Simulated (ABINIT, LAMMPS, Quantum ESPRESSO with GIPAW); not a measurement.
# Si16F4N20: from melt to NMR spectrum

Which local units give which NMR lines? A small periodic model is made and every site computed. The system is an amorphous fluorine-bearing silicon nitride of 40 atoms, Si16F4N20.

## Step 1: Melt and quench

A disordered network takes many picoseconds of dynamics to form, which is cheap only with a classical potential.

5 Si3N4 and 1 SiF4 are placed at random in a cube, melted at 3000 K and cooled at 10 K/ps under a pair potential with partial charges, then annealed from 600 K and put through a short minimisation. The parameters are a working set for making starting structures, not a validated force field for this composition.

glass.data reads:

```
glass

40 atoms
3 atom types

0 7.6631 xlo xhi
0 7.6631 ylo yhi
0 7.6631 zlo zhi

Masses

1 28.085 # Si
2 18.998 # F
3 14.007 # N

Atoms # charge

1 1 2.4000 6.7364 0.3442 2.3299
2 1 2.4000 0.6228 6.7702 5.5660
3 1 2.4000 6.4159 4.9997 2.0858
4 1 2.4000 7.1935 3.1340 7.2934
5 1 2.4000 3.7624 4.5947 5.9603
6 1 2.4000 5.8292 3.2162 0.9634
7 1 2.4000 3.3767 1.5595 3.1602
8 1 2.4000 1.9428 3.6976 2.4513
9 1 2.4000 4.4463 1.1787 0.5387
10 1 2.4000 3.4951 1.5820 6.3082
11 1 2.4000 4.2468 6.7253 2.6611
12 1 2.4000 0.3973 3.8219 3.9671
13 1 2.4000 5.7679 7.5424 7.4511
14 1 2.4000 2.0530 1.4403 0.9253
15 1 2.4000 7.5144 0.8905 7.1180
16 1 2.4000 0.6509 7.0949 1.3836
17 2 -0.6000 5.8339 4.0906 6.2701
18 2 -0.6000 4.3379 4.2386 3.3878
19 2 -0.6000 1.5573 1.6030 3.6312
20 2 -0.6000 6.7839 5.9111 4.2299
21 3 -1.8000 6.1069 0.1182 4.7111
22 3 -1.8000 4.5882 6.4611 4.7138
23 3 -1.8000 7.0439 2.2620 4.1583
24 3 -1.8000 2.2769 5.6899 4.9697
[... 13 lines left out ...]
38 3 -1.8000 0.1766 1.8187 1.7848
39 3 -1.8000 5.2033 1.7023 6.6897
40 3 -1.8000 6.1232 3.8139 3.7356
```

in.glass reads:

```
units metal
atom_style charge
boundary p p p
read_data glass.data
pair_style hybrid/overlay coul/dsf 0.25 8.0 pedone 5.5
pair_coeff * * coul/dsf
pair_coeff 1 1 pedone 0 1 1 20 # Si-Si
pair_coeff 1 2 pedone 0.272443 2.0067 2.02 1 # Si-F
pair_coeff 1 3 pedone 0.44272 2.0067 2.2 1 # Si-N
pair_coeff 2 2 pedone 0.042395 1.379316 3.404836 22 # F-F
pair_coeff 2 3 pedone 0.042395 1.379316 3.650546 22 # F-N
pair_coeff 3 3 pedone 0.042395 1.379316 3.913987 22 # N-N
neigh_modify every 1 delay 0 check yes one 4000
minimize 1e-6 1e-6 300 3000
reset_timestep 0
timestep 0.001
velocity all create 3000 5284 mom yes rot yes
thermo_style custom step temp pe press vol density
thermo 5000
fix 1 all nvt temp 3000 3000 0.1
run 20000
unfix 1
timestep 0.002
thermo 11250
dump 1 all custom 27000 quench.dump id type xs ys zs
dump_modify 1 sort id
fix 2 all nvt temp 3000 300 0.1
run 135000
unfix 2
undump 1
thermo 2500
fix 3 all npt temp 600 300 0.1 iso 1.0 1.0 1.0
run 15000
unfix 3
fix 4 all box/relax iso 0.0
minimize 1e-10 1e-8 2000 20000
write_dump all custom final.dump id type xs ys zs modify sort id
```

Launch:

```
$ lmp -in in.glass -log none -nocite
```

Log:

```text
LAMMPS
  orthogonal box = (0 0 0) to (7.6631 7.6631 7.6631)
  40 atoms
   Step          Temp          E_pair         E_mol          TotEng         Press
         0   0             -412.04937      0             -412.04937      806215.59
        99   0             -953.72431      0             -953.72431      38679.281
99 steps with 40 atoms
Minimization stats:
  Stopping criterion = linesearch alpha is zero
  Energy initial, next-to-last, final =
     -412.049369484919  -953.724305149894  -953.724305149894
   Step          Temp          PotEng         Press          Volume        Density
         0   3000          -953.72431      74576.113      450.001        2.9723285
      5000   2565.9827     -939.62646     -946.72802      450.001        2.9723285
     10000   3224.1948     -945.91959      50040.9        450.001        2.9723285
     15000   3218.1531     -947.12403      47453.653      450.001        2.9723285
     20000   3945.0765     -942.66952      108120.39      450.001        2.9723285
20000 steps with 40 atoms
   Step          Temp          PotEng         Press          Volume        Density
     20000   3945.0765     -942.66952      108120.39      450.001        2.9723285
     22500   2998.5603     -943.65937      66026.144      450.001        2.9723285
     33750   1827.8164     -946.17322      100989.58      450.001        2.9723285
     45000   2309.2356     -943.90651      84915.569      450.001        2.9723285
     56250   2355.6332     -945.83288      133922.98      450.001        2.9723285
     67500   1868.202      -949.34052      43749.292      450.001        2.9723285
     78750   1781.7359     -951.60293      28028.006      450.001        2.9723285
     90000   1787.8582     -947.63977      40152.99       450.001        2.9723285
    101250   1552.8908     -953.16943      81252.629      450.001        2.9723285
    112500   1243.9307     -954.1544       4436.3359      450.001        2.9723285
    123750   996.8362      -954.90062      16753.647      450.001        2.9723285
    135000   620.82987     -956.29191      28902.249      450.001        2.9723285
    146250   460.13709     -958.02006      5584.1983      450.001        2.9723285
    155000   298.3049      -958.49489     -4763.0338      450.001        2.9723285
135000 steps with 40 atoms
   Step          Temp          PotEng         Press          Volume        Density
    155000   298.3049      -958.49489     -4763.0338      450.001        2.9723285
    157500   420.24615     -957.95662     -16264.483      457.23846      2.9252807
    160000   540.66284     -957.86528     -15727.997      455.85278      2.9341728
    162500   480.59473     -957.78554     -12161.743      455.20152      2.9383707
    165000   466.33172     -958.39712     -31793.588      456.39638      2.930678
    167500   333.87319     -958.59088     -1348.2041      452.62029      2.9551278
    170000   321.36382     -958.56353      15653.519      449.02378      2.9787973
15000 steps with 40 atoms
WARNING: Energy due to 1 extra global DOFs will be included in minimizer energies
   Step          Temp          PotEng         Press          Volume        Density
    170000   321.36382     -958.56353      15653.519      449.02378      2.9787973
    170011   321.36382     -958.56701      14218.034      449.22057      2.9774923
11 steps with 40 atoms
Minimization stats:
  Stopping criterion = energy tolerance
  Energy initial, next-to-last, final =
     -958.563527009783  -958.567005475742  -958.567005513338
```

## Step 2: Relaxation by DFT

Shieldings move by ppm for hundredths of an ångström, so the atoms must first be relaxed by DFT. Cell and atoms are free.

This step: DFT, PBE, plane-wave PAW (pslibrary 1.0.0 recipes), relaxation (Quantum ESPRESSO with GIPAW 8.0dev (patched build)).

relax.in reads:

```
&control
  calculation = 'vc-relax'
  prefix = 'x'
  outdir = './tmp/'
  pseudo_dir = './'
  nstep = 90
  forc_conv_thr = 0.00233372
  etot_conv_thr = 2.0d-04
/
&system
  ibrav = 0
  nat = 40
  ntyp = 3
  ecutwfc = 50
  ecutrho = 340
  nbnd = 96
  nosym = .true.
/
&electrons
  conv_thr = 1.0d-06
  mixing_beta = 0.6
  electron_maxstep = 100
/
&ions
/
&cell
  press_conv_thr = 3
/
ATOMIC_SPECIES
  Si 28.085 Si.pbe-n-kjpaw_psl.1.0.0-gipaw.UPF
  F 18.998 F.pbe-n-kjpaw_psl.1.0.0-gipaw.UPF
  N 14.007 N.pbe-n-kjpaw_psl.1.0.0-gipaw.UPF
CELL_PARAMETERS angstrom
  7.65866746 0.00000000 0.00000000
  0.00000000 7.65866746 0.00000000
  0.00000000 0.00000000 7.65866746
ATOMIC_POSITIONS crystal
  Si 0.03765400 0.79429600 0.29566500
  Si 0.16118400 0.80165000 0.89985600
  Si 0.53838500 0.68521200 0.86888000
  Si 0.80282100 0.41116900 0.04602400
  Si 0.35460700 0.71590900 0.54919300
  Si 0.95686700 0.16694200 0.40462800
  Si 0.50338800 0.11596800 0.05529400
  Si 0.79373700 0.85716500 0.95585000
  Si 0.68830400 0.88430300 0.33464400
  Si 0.25395000 0.61273100 0.16272800
  Si 0.60937400 0.99428800 0.61583700
  Si 0.77212300 0.50055800 0.41806200
  Si 0.98176400 0.36625400 0.72420700
  Si 0.07315400 0.12794300 0.02714400
  Si 0.56407700 0.35093500 0.72095700
  Si 0.25590000 0.09024600 0.70032200
  F 0.26791700 0.41031200 0.14462100
  F 0.43509600 0.15776500 0.25732700
  F 0.06985200 0.56937100 0.72859200
  F 0.56451200 0.49941100 0.33548500
  N 0.78702300 0.04361600 0.48743000
  N 0.52549300 0.84561800 0.46578900
  N 0.09615300 0.21971200 0.59133600
  N 0.24693000 0.86049500 0.69351100
  N 0.36755100 0.71570000 0.00708200
  N 0.06383600 0.70148400 0.08817800
  N 0.21995400 0.67982000 0.38206500
  N 0.66580700 0.95909800 0.12592100
  N 0.46466600 0.16760600 0.64795200
  N 0.45038200 0.55870100 0.70030600
  N 0.97838300 0.95353100 0.89729600
  N 0.28910400 0.09418000 0.95314400
  N 0.99126300 0.31820500 0.94377400
  N 0.84066300 0.71347300 0.36253900
  N 0.61815900 0.28504300 0.95074700
  N 0.63744700 0.87335500 0.78783600
  N 0.73327800 0.61048300 0.97899600
  N 0.05171700 0.03336200 0.24760200
  N 0.76933700 0.40917600 0.63051700
  N 0.86593500 0.35898400 0.28259300
K_POINTS crystal
  1
  0.25 0.25 0.25 1
```

Launch:

```
$ mpirun -np 8 pw.x -in relax.in > relax.out
```

Log:

```text
WARNING: with nosym the typed k points are used as they stand, and they do not fill a uniform mesh. If they are an irreducible set, use K_POINTS automatic, or type the whole mesh

     bravais-lattice index     =            0
     lattice parameter (alat)  =      14.4728  a.u.
     unit-cell volume          =    3031.4907 (a.u.)^3
     number of atoms/cell      =           40
     number of atomic types    =            3
     number of electrons       =       192.00
     number of Kohn-Sham states=           96
     kinetic-energy cutoff     =      50.0000  Ry
     charge density cutoff     =     340.0000  Ry
     scf convergence threshold =      1.0E-06
     mixing beta               =       0.6000
     number of iterations used =            8  plain     mixing
     energy convergence thresh.=      2.0E-04
     force convergence thresh. =      2.3E-03
     press convergence thresh. =      3.0E+00
     Exchange-correlation= SLA-PW-PBX-PBC
                           (   1   4   3   4   0   0   0)
     nstep                     =           90

     celldm(1)=  14.472784  celldm(2)=   0.000000  celldm(3)=   0.000000
     celldm(4)=   0.000000  celldm(5)=   0.000000  celldm(6)=   0.000000

     crystal axes: (cart. coord. in units of alat)
               a(1) = (   1.000000   0.000000   0.000000 )
               a(2) = (   0.000000   1.000000   0.000000 )
               a(3) = (   0.000000   0.000000   1.000000 )

     reciprocal axes: (cart. coord. in units 2 pi/alat)
               b(1) = (  1.000000  0.000000  0.000000 )
               b(2) = (  0.000000  1.000000  0.000000 )
               b(3) = (  0.000000  0.000000  1.000000 )
[...]
atomic species   valence    mass     pseudopotential
     Si                4.00    28.08500     Si( 1.00)
     F                 7.00    18.99800     F ( 1.00)
     N                 5.00    14.00700     N ( 1.00)

     No symmetry found

   Cartesian axes

     site n.     atom                  positions (alat units)
         1        Si     tau(   1) = (   0.0376540   0.7942960   0.2956650  )
         2        Si     tau(   2) = (   0.1611840   0.8016500   0.8998560  )
         3        Si     tau(   3) = (   0.5383850   0.6852120   0.8688800  )
         4        Si     tau(   4) = (   0.8028210   0.4111690   0.0460240  )
         5        Si     tau(   5) = (   0.3546070   0.7159090   0.5491930  )
         6        Si     tau(   6) = (   0.9568670   0.1669420   0.4046280  )
[...]
14        Si     tau(  14) = (   0.0731540   0.1279430   0.0271440  )
        15        Si     tau(  15) = (   0.5640770   0.3509350   0.7209570  )
        16        Si     tau(  16) = (   0.2559000   0.0902460   0.7003220  )
        17        F      tau(  17) = (   0.2679170   0.4103120   0.1446210  )
        18        F      tau(  18) = (   0.4350960   0.1577650   0.2573270  )
        19        F      tau(  19) = (   0.0698520   0.5693710   0.7285920  )
        20        F      tau(  20) = (   0.5645120   0.4994110   0.3354850  )
        21        N      tau(  21) = (   0.7870230   0.0436160   0.4874300  )
        22        N      tau(  22) = (   0.5254930   0.8456180   0.4657890  )
        23        N      tau(  23) = (   0.0961530   0.2197120   0.5913360  )
        24        N      tau(  24) = (   0.2469300   0.8604950   0.6935110  )
        25        N      tau(  25) = (   0.3675510   0.7157000   0.0070820  )
        26        N      tau(  26) = (   0.0638360   0.7014840   0.0881780  )
[...]
38        N      tau(  38) = (   0.0517170   0.0333620   0.2476020  )
        39        N      tau(  39) = (   0.7693370   0.4091760   0.6305170  )
        40        N      tau(  40) = (   0.8659350   0.3589840   0.2825930  )

     number of k points=     1
                       cart. coord. in units 2pi/alat
[...]
Dense  grid:   320653 G-vectors     FFT dimensions: (  90,  90,  90)

     Smooth grid:   144805 G-vectors     FFT dimensions: (  72,  72,  72)

     Check: negative core charge=   -0.000004

     Initial potential from superposition of free atoms

     starting charge     191.9909, renormalised to     192.0000
     Starting wfcs are  160 randomized atomic wfcs

     Self-consistent Calculation
[...]
End of self-consistent calculation
     [one-electron energies left out]
[...]
total all-electron energy =    -12273.000806 Ry
[...]
The total energy is the sum of the following terms:
[...]
one-center paw contrib.   =    -773.06898760 Ry

     convergence has been achieved in  10 iterations

     Forces acting on atoms (cartesian axes, Ry/au):
[...]
Total force =     0.437758     Total SCF correction =     0.001412

     Computing stress (Cartesian axis) and pressure

          total   stress  (Ry/bohr**3)                   (kbar)     P=      -24.35
  -0.00004059   0.00002869  -0.00044438           -5.97        4.22      -65.37
   0.00002869  -0.00025888   0.00057115            4.22      -38.08       84.02
  -0.00044438   0.00057115  -0.00019718          -65.37       84.02      -29.01

     Rough estimate of the error that the scf leaves in this stress (largest component):     0.01 kbar

     BFGS Geometry Optimization
     Energy error            =      2.8E-01 Ry
     Gradient error          =      1.3E-01 Ry/Bohr
     Cell gradient error     =      8.4E+01 kbar

     number of scf cycles    =   1
     number of bfgs steps    =   0

     enthalpy           new  =   -1551.8402291465 Ry

     new trust radius        =       0.2064835089 bohr
     new conv_thr            =       0.0000010000 Ry

     new unit-cell volume =   2992.99139 a.u.^3 (   443.51556 Ang^3 )
     density =      3.01579 g/cm^3

CELL_PARAMETERS (angstrom)
   7.650895721   0.005493640  -0.085083990
   0.005493640   7.609101515   0.109356269
  -0.085083990   0.109356269   7.620913613

ATOMIC_POSITIONS (crystal)
[...]
XML data file
     NEW-OLD atomic charge density approx. for the potential
     NEW k-points:
   0.2528618   0.2478457   0.2505051   2.0000000
     New effective cutoffs (rho, wfc):  355.94   52.26

     Check: negative core charge=   -0.000004

     Self-consistent Calculation

     [... 133 further iterations ...]
[...]
End of self-consistent calculation
     [one-electron energies left out]
[...]
total all-electron energy =    -12273.309615 Ry
[...]
The total energy is the sum of the following terms:
[...]
one-center paw contrib.   =    -773.09167159 Ry

     convergence has been achieved in  12 iterations

     Forces acting on atoms (cartesian axes, Ry/au):
[...]
Total force =     0.006925     Total SCF correction =     0.000189

     Computing stress (Cartesian axis) and pressure

          total   stress  (Ry/bohr**3)                   (kbar)     P=        0.39
  -0.00000034  -0.00000125   0.00000313           -0.05       -0.18        0.46
  -0.00000125   0.00000382  -0.00000049           -0.18        0.56       -0.07
   0.00000313  -0.00000049   0.00000445            0.46       -0.07        0.66

     Rough estimate of the error that the scf leaves in this stress (largest component):     0.03 kbar

     XML data file, charge density, pseudopotentials, collected wavefunctions

   JOB DONE.
```

Run time: 18 min. Hardware: 8 MPI ranks of Arm Neoverse N1, shared host; peak memory 2.1 GiB; 2.4 h of CPU time.

Relaxation path:

```csv
step,energy less that of the first step (eV),largest force (eV/Å),volume (Å³)
1,0.0000,3.7736,449.22
2,-2.0929,2.3264,443.52
3,-2.9444,1.3588,441.18
4,-3.4147,0.8706,442.86
5,-3.6402,0.6538,444.09
6,-3.7821,0.6370,444.76
7,-3.8915,0.5570,445.01
8,-3.9530,0.5304,444.61
9,-4.0004,0.3994,444.45
10,-4.0435,0.3239,444.35
11,-4.0806,0.3113,444.64
12,-4.1120,0.3374,445.08
13,-4.1380,0.2429,445.48
14,-4.1599,0.2746,445.80
15,-4.1775,0.1776,445.81
16,-4.1894,0.1900,445.77
17,-4.1969,0.1209,445.67
18,-4.2013,0.1007,445.75
19,-4.2040,0.0834,445.86
20,-4.2058,0.0660,446.01
21,-4.2070,0.0509,446.10
22,-4.2016,0.0510,446.10
```

```csv
cell as run,before,after,change
a (Å),7.659,7.693,+0.5 %
b (Å),7.659,7.625,-0.4 %
c (Å),7.659,7.675,+0.2 %
α (°),90.00,82.70,-8.1 %
β (°),90.00,92.64,+2.9 %
γ (°),90.00,90.25,+0.3 %
volume (Å³/atom),11.23,11.15,-0.7 %
```

The atoms that moved most (Å, as changes of fractional coordinates times the final cell):

```csv
atom,dx,dy,dz,length
F17,-0.120,-0.156,0.514,0.550
Si2,0.167,0.172,0.144,0.280
F18,0.157,-0.034,-0.214,0.268
F19,0.002,-0.143,-0.220,0.262
Si10,0.059,-0.116,0.185,0.226
N29,-0.004,0.166,-0.141,0.218
N36,-0.130,0.112,0.127,0.214
N22,-0.104,0.167,0.007,0.197
```

Final coordinates:

```xyz
40
Lattice="7.6913 -0.0072 -0.1767 -0.0145 7.6091 0.4875 -0.1768 0.4867 7.6576" Properties=species:S:1:pos:R:3 pbc="T T T"
Si    0.2763    6.1639    2.6104
Si    1.2356    6.7089    7.3969
Si    3.9687    5.5559    6.9408
Si    6.1506    3.0551    0.3916
Si    2.6144    5.8459    4.5643
Si    7.2554    1.4503    2.9966
Si    3.9183    0.8363    0.2855
Si    5.8827    6.9366    7.6395
Si    5.2658    6.9196    2.9541
Si    1.9749    4.6236    1.6848
Si    4.5003    7.9865    5.0041
Si    5.8411    4.0084    3.1641
Si    7.3683    3.0852    5.4931
Si    0.5311    0.8428    0.2606
Si    4.2397    3.1242    5.5681
Si    1.9115    1.0869    5.3049
F     1.9089    3.0350    1.7740
F     3.4553    1.2889    1.7561
F     0.4017    4.5439    5.6245
F     4.2569    4.1231    2.7600
N     5.9137    0.5561    3.5365
N     3.8431    6.8242    3.8927
N     0.5428    1.9791    4.6283
N     1.7577    6.9476    5.6588
N     2.8436    5.2766    0.3610
N     0.5510    5.3824    1.0749
N     1.6618    5.3168    3.2591
N     5.1236    7.2707    1.2725
N     3.4529    1.7538    4.8206
N     3.3901    4.6277    5.5760
N     7.3599    7.7157    7.1932
N     2.0273    1.0321    7.1909
N     7.3390    2.8151    7.2133
N     6.4285    5.6196    3.0481
N     4.5492    2.7035    7.2578
N     4.6212    7.1365    6.4735
N     5.5207    5.1674    7.6701
N     0.3269    0.3716    1.9726
N     5.8106    3.3408    4.7777
N     6.5643    2.8508    2.1040
```

The last row is the closing SCF, with the plane waves laid anew for the final cell, so its energy isn't on the footing of the rows before.

[end of part 1 of 3]

[Banner, clock, file and message-heading lines were taken out of the pw.x and gipaw.x logs.]

[Logs are printed without paths, hosts, clocks, repeated set-up lines and the standing remarks that a program may print on its own settings, such as how far it seeks lower states.]

[Hosts, paths, dates, database ids (printed as entryN), source tags and the programs' standing remarks are cut or masked in the printed files.]

[Where a shifted k mesh is named, it is that of the shielding runs; field gradients and relaxations by the unnamed code can have run on the unshifted mesh.]
